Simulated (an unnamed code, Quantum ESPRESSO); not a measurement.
# Y2COF MXene, 1 layer: capacitance across a vacuum gap, part 2 of 5

Wanted: the capacitance of Y2COF MXene, 1 layer by the effective screening medium.

Quantum ESPRESSO 7.5; plane-wave DFT, LDA, GBRV ultrasoft pseudopotentials; geometry by the unnamed code with PAW datasets.

So far: Set-up; Relaxation with the unnamed code.

### Step 3. Ground state: charge -0.0314 e

ESM with bc3 puts vacuum below and a metal electrode at the cell's upper end, z = c/2, which holds the counter charge and sets the zero of potential. tot_charge counts missing electrons, so a negative value adds electrons. The energies and forces that the log prints for charged cells are not used here.

Level of this step: plane-wave DFT, LDA, GBRV ultrasoft pseudopotentials (Quantum ESPRESSO 7.5).

File q0.in:

```
&control
  prefix = 'q0'
  outdir = './out'
  pseudo_dir = './pseudo'
  calculation = 'scf'
  tprnfor = .true.
/
&system
  ibrav = 0
  nat = 5
  ntyp = 4
  ecutwfc = 40
  ecutrho = 200
  occupations = 'smearing'
  smearing = 'fd'
  degauss = 0.004
  assume_isolated = 'esm'
  esm_bc = 'bc3'
  tot_charge = -0.0314
/
&electrons
  conv_thr = 1e-08
  mixing_beta = 0.4
  electron_maxstep = 120
  mixing_mode = 'local-TF'
/
ATOMIC_SPECIES
  F   18.9984  f_lda_v1.4.uspp.F.UPF
  Y   88.9058  y_lda_v1.4.uspp.F.UPF
  C   12.0110  c_lda_v1.2.uspp.F.UPF
  O   15.9990  o_lda_v1.2.uspp.F.UPF
CELL_PARAMETERS angstrom
  3.54573382918689 -0.00000000000000 0.00000000000000
  -1.77286691459344 3.07069557113372 -0.00000000000000
  0.00000000000000 -0.00000000000000 21.08373083160000
ATOMIC_POSITIONS crystal
  F   0.333333333333 0.666666666667 -0.025403269634
  Y   0.666666666667 0.333333333333 0.031271440730
  C   -0.000000000000 -0.000000000000 0.094224378411
  Y   0.333333333333 0.666666666667 0.180541712257
  O   0.666666666667 0.333333333333 0.215123012878
K_POINTS automatic
  24 24 1 0 0 0
```

Command:

```console
OMP_NUM_THREADS=1 mpirun -n 4 pw.x -nk 4 -in q0.in > q0.out
```

The log of the run:

```text
Program PWSCF v.7.5 starts
[citation notice left out]

     Parallel version (MPI & OpenMP), running on       4 processor cores
     Number of MPI processes:                 4
     Threads/MPI process:                     1

     MPI processes distributed on     1 nodes
[...]
Current dimensions of program PWSCF are:
     Max number of different atomic species (ntypx) = 10
     Max number of k-points (npk) =  40000
     Max angular momentum in pseudopotentials (lmaxx) =  4
     Message from routine setup:
     using ibrav=0 with symmetry is DISCOURAGED, use correct ibrav instead

     K-points division:     npool     =       4
     Subspace diagonalization in iterative solution of the eigenvalue problem:
     a serial algorithm will be used

     G-vector sticks info
     --------------------
     sticks:   dense  smooth     PW     G-vecs:    dense   smooth      PW
     Sum         613     499    151                73739    53123    8831

     Using Slab Decomposition

     bravais-lattice index     =            0
     lattice parameter (alat)  =       6.7005  a.u.
     unit-cell volume          =    1549.1268 (a.u.)^3
     number of atoms/cell      =            5
     number of atomic types    =            4
     number of electrons       =        39.03
     number of Kohn-Sham states=           24
     kinetic-energy cutoff     =      40.0000  Ry
     charge density cutoff     =     200.0000  Ry
     scf convergence threshold =      1.0E-08
     mixing beta               =       0.4000
     number of iterations used =            8  local-TF  mixing
     Exchange-correlation= SLA  PZ   NOGX NOGC
                           (   1   1   0   0   0   0   0)

     Effective Screening Medium Method
     =================================
     Boundary Conditions: Vacuum-Slab-Metal
     total charge in unit cell        =  -0.0314
     grid points for fit at edges     =        4

     celldm(1)=   6.700466  celldm(2)=   0.000000  celldm(3)=   0.000000
     celldm(4)=   0.000000  celldm(5)=   0.000000  celldm(6)=   0.000000

     crystal axes: (cart. coord. in units of alat)
               a(1) = (   1.000000  -0.000000   0.000000 )
               a(2) = (  -0.500000   0.866025  -0.000000 )
               a(3) = (   0.000000  -0.000000   5.946225 )

     reciprocal axes: (cart. coord. in units 2 pi/alat)
               b(1) = (  1.000000  0.577350  0.000000 )
               b(2) = (  0.000000  1.154701  0.000000 )
               b(3) = (  0.000000  0.000000  0.168174 )

     PseudoPot. # 1 for F  read from file:
     ./pseudo/f_lda_v1.4.uspp.F.UPF
     Pseudo is Ultrasoft, Zval =  7.0
     Generated by new atomic code, or converted to UPF format
     Using radial grid of  799 points,  4 beta functions with:
                l(1) =   0
                l(2) =   0
                l(3) =   1
                l(4) =   1
     Q(r) pseudized with  8 coefficients,  rinner =    0.950   0.950   0.950

     PseudoPot. # 2 for Y  read from file:
     ./pseudo/y_lda_v1.4.uspp.F.UPF
     Pseudo is Ultrasoft + core correction, Zval = 11.0
     Generated by new atomic code, or converted to UPF format
     Using radial grid of  885 points,  6 beta functions with:
                l(1) =   0
                l(2) =   0
                l(3) =   1
                l(4) =   1
                l(5) =   2
                l(6) =   2
     Q(r) pseudized with  8 coefficients,  rinner =    1.200   1.200   1.200
                                                       1.200   1.200

     PseudoPot. # 3 for C  read from file:
     ./pseudo/c_lda_v1.2.uspp.F.UPF
     Pseudo is Ultrasoft + core correction, Zval =  4.0
     Generated by new atomic code, or converted to UPF format
     Using radial grid of  721 points,  4 beta functions with:
                l(1) =   0
                l(2) =   0
                l(3) =   1
                l(4) =   1
     Q(r) pseudized with  8 coefficients,  rinner =    1.100   1.100   1.100

     PseudoPot. # 4 for O  read from file:
     ./pseudo/o_lda_v1.2.uspp.F.UPF
     Pseudo is Ultrasoft + core correction, Zval =  6.0
     Generated by new atomic code, or converted to UPF format
     Using radial grid of  737 points,  5 beta functions with:
                l(1) =   0
                l(2) =   0
                l(3) =   1
                l(4) =   1
                l(5) =   2
     Q(r) pseudized with  8 coefficients,  rinner =    0.900   0.900   0.900
                                                       0.900   0.900

     atomic species   valence    mass     pseudopotential
     F                 7.00    18.99840     F ( 1.00)
     Y                11.00    88.90580     Y ( 1.00)
     C                 4.00    12.01100     C ( 1.00)
     O                 6.00    15.99900     O ( 1.00)

      6 Sym. Ops. (no inversion) found

   Cartesian axes

     site n.     atom                  positions (alat units)
         1        F      tau(   1) = (  -0.0000000   0.5773503  -0.1510536  )
         2        Y      tau(   2) = (   0.5000000   0.2886751   0.1859470  )
         3        C      tau(   3) = (   0.0000000   0.0000000   0.5602793  )
         4        Y      tau(   4) = (  -0.0000000   0.5773503   1.0735416  )
         5        O      tau(   5) = (   0.5000000   0.2886751   1.2791698  )

     number of k points=    61  Fermi-Dirac smearing, width (Ry)=  0.0040
                       cart. coord. in units 2pi/alat
        k(    1) = (   0.0000000   0.0000000   0.0000000), wk =   0.0034722
        k(    2) = (   0.0000000   0.0481125   0.0000000), wk =   0.0208333
        k(    3) = (   0.0000000   0.0962250   0.0000000), wk =   0.0208333
        k(    4) = (   0.0000000   0.1443376   0.0000000), wk =   0.0208333
        k(    5) = (   0.0000000   0.1924501   0.0000000), wk =   0.0208333
        k(    6) = (   0.0000000   0.2405626   0.0000000), wk =   0.0208333
        k(    7) = (   0.0000000   0.2886751   0.0000000), wk =   0.0208333
        k(    8) = (   0.0000000   0.3367877   0.0000000), wk =   0.0208333
        k(    9) = (   0.0000000   0.3849002   0.0000000), wk =   0.0208333
        k(   10) = (   0.0000000   0.4330127   0.0000000), wk =   0.0208333
[...]
k(   61) = (   0.3333333   0.5773503   0.0000000), wk =   0.0069444

     Dense  grid:    73739 G-vectors     FFT dimensions: (  32,  32, 180)

     Smooth grid:    53123 G-vectors     FFT dimensions: (  27,  27, 162)

     Initial potential from superposition of free atoms

[...]
negative rho (up, down):  8.745E-08 0.000E+00

[...]
total energy              =    -278.46398622 Ry
     estimated scf accuracy    <       0.01738066 Ry

     iteration # 11     ecut=    40.00 Ry     beta= 0.40
[...]
c_bands:  1 eigenvalues not converged
     c_bands:  1 eigenvalues not converged
     c_bands:  3 eigenvalues not converged
     c_bands:  1 eigenvalues not converged
[...]
negative rho (up, down):  3.278E-06 0.000E+00

[...]
total energy              =    -278.46697548 Ry
     estimated scf accuracy    <       0.00591724 Ry

     iteration # 12     ecut=    40.00 Ry     beta= 0.40
[...]
c_bands:  1 eigenvalues not converged
     c_bands:  3 eigenvalues not converged
     c_bands:  4 eigenvalues not converged
     c_bands:  2 eigenvalues not converged
     c_bands:  1 eigenvalues not converged
     c_bands:  1 eigenvalues not converged
     c_bands:  1 eigenvalues not converged
     c_bands:  2 eigenvalues not converged
     c_bands:  2 eigenvalues not converged
     c_bands:  1 eigenvalues not converged
     c_bands:  3 eigenvalues not converged
     c_bands:  2 eigenvalues not converged
     c_bands:  2 eigenvalues not converged
[...]
negative rho (up, down):  1.774E-05 0.000E+00

[...]
total energy              =    -278.46463826 Ry
     estimated scf accuracy    <       0.00844914 Ry

     iteration # 13     ecut=    40.00 Ry     beta= 0.40
[...]
c_bands:  1 eigenvalues not converged
     c_bands:  2 eigenvalues not converged
     c_bands:  2 eigenvalues not converged
     c_bands:  2 eigenvalues not converged
     c_bands:  2 eigenvalues not converged
     c_bands:  1 eigenvalues not converged
     c_bands:  2 eigenvalues not converged
     c_bands:  2 eigenvalues not converged
[...]
negative rho (up, down):  2.208E-07 0.000E+00

[...]
total energy              =    -278.46779016 Ry
     estimated scf accuracy    <       0.00519025 Ry

     iteration # 14     ecut=    40.00 Ry     beta= 0.40
[...]
c_bands:  1 eigenvalues not converged
     c_bands:  1 eigenvalues not converged
     c_bands:  1 eigenvalues not converged
[...]
total energy              =    -278.46980659 Ry
     estimated scf accuracy    <       0.00456820 Ry

[...]
iteration # 27     ecut=    40.00 Ry     beta= 0.40
[...]
negative rho (up, down):  4.182E-04 0.000E+00

[...]
total energy              =    -278.46779792 Ry
     estimated scf accuracy    <       0.00000324 Ry

     iteration # 28     ecut=    40.00 Ry     beta= 0.40
[...]
negative rho (up, down):  4.381E-04 0.000E+00

[...]
total energy              =    -278.46776014 Ry
     estimated scf accuracy    <       0.00000092 Ry

     iteration # 29     ecut=    40.00 Ry     beta= 0.40
[...]
negative rho (up, down):  4.252E-04 0.000E+00

[...]
total energy              =    -278.46778194 Ry
     estimated scf accuracy    <       0.00000080 Ry

     iteration # 30     ecut=    40.00 Ry     beta= 0.40
[...]
negative rho (up, down):  4.265E-04 0.000E+00

[...]
total energy              =    -278.46776233 Ry
     estimated scf accuracy    <       0.00000017 Ry

     iteration # 31     ecut=    40.00 Ry     beta= 0.40
[...]
negative rho (up, down):  4.274E-04 0.000E+00

[...]
total energy              =    -278.46777807 Ry
     estimated scf accuracy    <       0.00000004 Ry

     iteration # 32     ecut=    40.00 Ry     beta= 0.40
[...]
c_bands:  1 eigenvalues not converged
[...]
negative rho (up, down):  4.248E-04 0.000E+00

[...]
total energy              =    -278.46777240 Ry
     estimated scf accuracy    <       0.00000001 Ry

     iteration # 33     ecut=    40.00 Ry     beta= 0.40
[...]
negative rho (up, down):  4.247E-04 0.000E+00

[...]
total energy              =    -278.46777604 Ry
     estimated scf accuracy    <       0.00000004 Ry

     iteration # 34     ecut=    40.00 Ry     beta= 0.40
[...]
negative rho (up, down):  4.264E-04 0.000E+00

[...]
End of self-consistent calculation

          k = 0.0000 0.0000 0.0000 (  6621 PWs)   bands (ev):

   -44.8692 -43.6902 -27.3907 -24.6914 -24.6914 -24.6750 -24.0345 -23.5511
   -23.5511 -19.3030 -11.7383  -9.1861  -9.1861  -9.1074  -6.3063  -6.3063
    -6.0652  -4.3263  -3.0650  -3.0650  -0.3953   0.3478   0.4629   0.4630

          k = 0.0000 0.0481 0.0000 (  6625 PWs)   bands (ev):

   -44.8682 -43.6890 -27.3923 -24.7531 -24.6939 -24.6188 -24.0359 -23.5710
   -23.5540 -19.2836 -11.7315  -9.2035  -9.1840  -9.0876  -6.3244  -6.2908
    -6.0429  -4.3054  -3.1231  -3.0749  -0.3749   0.3602   0.4703   0.4878

          k = 0.0000 0.0962 0.0000 (  6639 PWs)   bands (ev):

   -44.8650 -43.6854 -27.3973 -24.8235 -24.7011 -24.5647 -24.0420 -23.6260
   -23.5625 -19.2285 -11.7110  -9.2314  -9.1779  -9.0532  -6.3625  -6.2454
    -5.9900  -4.2525  -3.2764  -3.1030  -0.3359   0.3524   0.5303   0.5599

          k = 0.0000 0.1443 0.0000 (  6633 PWs)   bands (ev):

   -44.8599 -43.6797 -27.4059 -24.8904 -24.7126 -24.5231 -24.0596 -23.7011
   -23.5760 -19.1460 -11.6768  -9.2529  -9.1687  -9.0224  -6.4001  -6.1734
    -5.9222  -4.1985  -3.4713  -3.1448  -0.3238   0.3515   0.6473   0.6792

          k = 0.0000 0.1925 0.0000 (  6624 PWs)   bands (ev):

   -44.8533 -43.6722 -27.4184 -24.9492 -24.7275 -24.4964 -24.1024 -23.7718
   -23.5935 -19.0473 -11.6288  -9.2651  -9.1577  -9.0003  -6.4288  -6.0800
    -5.8447  -4.1987  -3.6345  -3.1943  -0.3601   0.3733   0.7327   0.8424

          k = 0.0000 0.2406 0.0000 (  6616 PWs)   bands (ev):

   -44.8455 -43.6635 -27.4349 -24.9963 -24.7449 -24.4860 -24.1824 -23.8147
   -23.6138 -18.9434 -11.5672  -9.2702  -9.1461  -8.9878  -6.4493  -5.9723
    -5.7587  -4.2982  -3.7105  -3.2451  -0.4379   0.3937   0.8229   1.0466

[...]
the Fermi energy is    -3.4342 ev

!    total energy              =    -278.46777119 Ry
     estimated scf accuracy    <          6.8E-09 Ry
     smearing contrib. (-TS)   =      -0.00287227 Ry
     internal energy E=F+TS    =    -278.46489893 Ry

     The total energy is F=E-TS. E is the sum of the following terms:
     one-electron contribution =  -13744.12891117 Ry
     hartree contribution      =    6873.76318707 Ry
     xc contribution           =     -74.58833495 Ry
     ewald contribution        =    6666.48916013 Ry

     convergence has been achieved in  34 iterations

     negative rho (up, down):  4.264E-04 0.000E+00

     Forces acting on atoms (cartesian axes, Ry/au):

     atom    1 type  1   force =     0.00000000    0.00000000    0.02129298
     atom    2 type  2   force =     0.00000000   -0.00000000   -0.00205039
     atom    3 type  3   force =     0.00000000    0.00000000   -0.00013059
     atom    4 type  2   force =     0.00000000    0.00000000   -0.01014393
     atom    5 type  4   force =     0.00000000   -0.00000000   -0.00867615

     Total force =     0.025215     Total SCF correction =     0.000188

[...]
=------------------------------------------------------------------------------=
   JOB DONE.
=------------------------------------------------------------------------------=
[...]
```

Hardware: 4 MPI ranks of Arm Neoverse V2, shared host.

Numbers from this step:

- Fermi energy: -3.434 eV
- vacuum line at the lower end of the cell, over the Fermi level: 4.849 eV
- slope of the potential above: -0.5223 eV/Å
- vacuum line at the upper end of the cell, over the Fermi level: 3.434 eV

Electrostatic potential energy of an electron; zero at the Fermi level. Table of potential energy, planar mean by z:

```tsv
z (Å)	potential energy, planar mean (eV)
-10.5	4.85
-10.0	4.85
-9.5	4.85
-9.0	4.85
-8.5	4.85
-8.0	4.85
-7.5	4.85
-7.0	4.85
-6.5	4.85
-6.0	4.85
-5.5	4.85
-5.0	4.85
-4.5	4.85
-4.0	4.85
-3.5	4.85
-3.0	4.85
-2.5	4.83
-2.0	4.77
-1.5	4.37
-1.0	1.35
-0.5	-5.45
0.0	-7.24
0.5	-18.7
1.0	-14.5
1.5	-4.04
2.0	-4.67
2.5	0.446
3.0	-1.55
3.5	-14.6
4.0	-18.3
4.5	-10.3
5.0	0.717
5.5	4.96
6.0	5.57
6.5	5.49
7.0	5.27
7.5	5.02
8.0	4.76
8.5	4.50
9.0	4.24
9.5	3.98
10.0	3.72
```

The run needed 34 iterations to bring the estimated error under 1e-08 Ry.

Inside the slab this potential holds the local part of the pseudopotentials, which can be repulsive at the nuclei; only its value in the vacuum has a meaning of its own.

Gauss's law asks for a slope of 180.95 q/A = -0.522 eV/Å in the gap; the run gives -0.522.

### Step 4. SCF with pw.x: charge -0.0157 e

The charge is stepped; where the run before has converged, its density is the start.

q1.in is the input of step 3 with these lines changed:

```diff
@@ -1,3 +1,3 @@
 &control
-  prefix = 'q0'
+  prefix = 'q1'
   outdir = './out'
@@ -18,3 +18,3 @@
   esm_bc = 'bc3'
-  tot_charge = -0.0314
+  tot_charge = -0.0157
 /
@@ -25,2 +25,3 @@
   mixing_mode = 'local-TF'
+  startingpot = 'file'
 /
```

Command:

```console
cp -r out/q0.save out/q1.save
OMP_NUM_THREADS=1 mpirun -n 4 pw.x -nk 4 -in q1.in > q1.out
```

The log of the run:

```text
[banner, memory and clock lines left out]
Program PWSCF v.7.5 starts
[...]
Message from routine setup:
[...]
number of electrons       =        39.02
     number of Kohn-Sham states=           24
     kinetic-energy cutoff     =      40.0000  Ry
     charge density cutoff     =     200.0000  Ry
[...]
number of k points=    61  Fermi-Dirac smearing, width (Ry)=  0.0040
[...]
Dense  grid:    73739 G-vectors     FFT dimensions: (  32,  32, 180)
[...]
The initial density is read from file :
[...]
negative rho (up, down):  4.262E-04 0.000E+00
     Starting wfcs are   38 randomized atomic wfcs
[...]
negative rho (up, down):  3.613E-04 0.000E+00
[...]
estimated scf accuracy    <       0.00740687 Ry
[...]
negative rho (up, down):  3.437E-04 0.000E+00
[...]
estimated scf accuracy    <       0.00519427 Ry
[...]
negative rho (up, down):  4.673E-04 0.000E+00
[...]
estimated scf accuracy    <       0.00137076 Ry
[...]
negative rho (up, down):  3.575E-04 0.000E+00
[...]
estimated scf accuracy    <       0.00132414 Ry
[...]
negative rho (up, down):  3.228E-04 0.000E+00
[...]
estimated scf accuracy    <       0.00023487 Ry
[...]
negative rho (up, down):  3.229E-04 0.000E+00
[...]
estimated scf accuracy    <       0.00027706 Ry
[...]
negative rho (up, down):  2.616E-04 0.000E+00
[...]
estimated scf accuracy    <       0.00015023 Ry
[...]
negative rho (up, down):  2.404E-04 0.000E+00
[...]
estimated scf accuracy    <       0.00005798 Ry
[...]
negative rho (up, down):  2.132E-04 0.000E+00
[...]
estimated scf accuracy    <       0.00001254 Ry
[...]
negative rho (up, down):  2.468E-04 0.000E+00
[...]
estimated scf accuracy    <       0.00007016 Ry
[...]
negative rho (up, down):  2.914E-04 0.000E+00
[...]
estimated scf accuracy    <       0.00005081 Ry
[...]
negative rho (up, down):  2.889E-04 0.000E+00
[...]
estimated scf accuracy    <       0.00001340 Ry
[...]
negative rho (up, down):  3.509E-04 0.000E+00
[...]
estimated scf accuracy    <       0.00000959 Ry
[...]
negative rho (up, down):  3.428E-04 0.000E+00
[...]
estimated scf accuracy    <       0.00002288 Ry
[...]
negative rho (up, down):  3.463E-04 0.000E+00
[...]
estimated scf accuracy    <       0.00001029 Ry
[...]
negative rho (up, down):  3.611E-04 0.000E+00
[...]
estimated scf accuracy    <       0.00000125 Ry
[...]
negative rho (up, down):  3.775E-04 0.000E+00
[...]
estimated scf accuracy    <       0.00000078 Ry
[...]
negative rho (up, down):  4.029E-04 0.000E+00
[...]
estimated scf accuracy    <       0.00000186 Ry
[...]
negative rho (up, down):  4.275E-04 0.000E+00
[...]
estimated scf accuracy    <       0.00000025 Ry
[...]
negative rho (up, down):  4.221E-04 0.000E+00
[...]
estimated scf accuracy    <       0.00000007 Ry
[...]
negative rho (up, down):  4.228E-04 0.000E+00
[...]
estimated scf accuracy    <       0.00000018 Ry
[...]
negative rho (up, down):  4.250E-04 0.000E+00
[...]
estimated scf accuracy    <       0.00000003 Ry
[...]
negative rho (up, down):  4.353E-04 0.000E+00
[...]
the Fermi energy is    -4.8753 ev
!    total energy              =    -278.46297438 Ry
     estimated scf accuracy    <          4.2E-09 Ry
     smearing contrib. (-TS)   =      -0.00295830 Ry
     internal energy E=F+TS    =    -278.46001608 Ry
[...]
one-electron contribution =  -13740.08492898 Ry
     hartree contribution      =    6869.71456282 Ry
     xc contribution           =     -74.57881005 Ry
     ewald contribution        =    6666.48916013 Ry
     convergence has been achieved in  23 iterations
     negative rho (up, down):  4.353E-04 0.000E+00
[...]
Total force =     0.025513     Total SCF correction =     0.000146
[...]
```

Read from the output:

```
Fermi energy                                                   : -4.875 eV
slope of the potential above                                   : -0.2611 eV/Å
vacuum line at the upper end of the cell, over the Fermi level : 4.875 eV
```

The electrode's potential over the Fermi level goes from 3.434 to 4.875 eV, the far face's from 4.849 to 4.849 eV.

(Part 2 of 5 ends here.)

[Logs are printed without paths, hosts, clocks, repeated set-up lines and the standing remarks that a program may print on its own settings, such as how far it seeks lower states.]

[Hosts, paths, dates, database ids (printed as entryN), source tags and the programs' standing remarks are cut or masked in the printed files.]

[Maps of the electrostatic potential energy from the unnamed code leave out the sawtooth potential of an applied field or a dipole correction, so their vacuum need not be flat; planar profiles and work functions include it.]
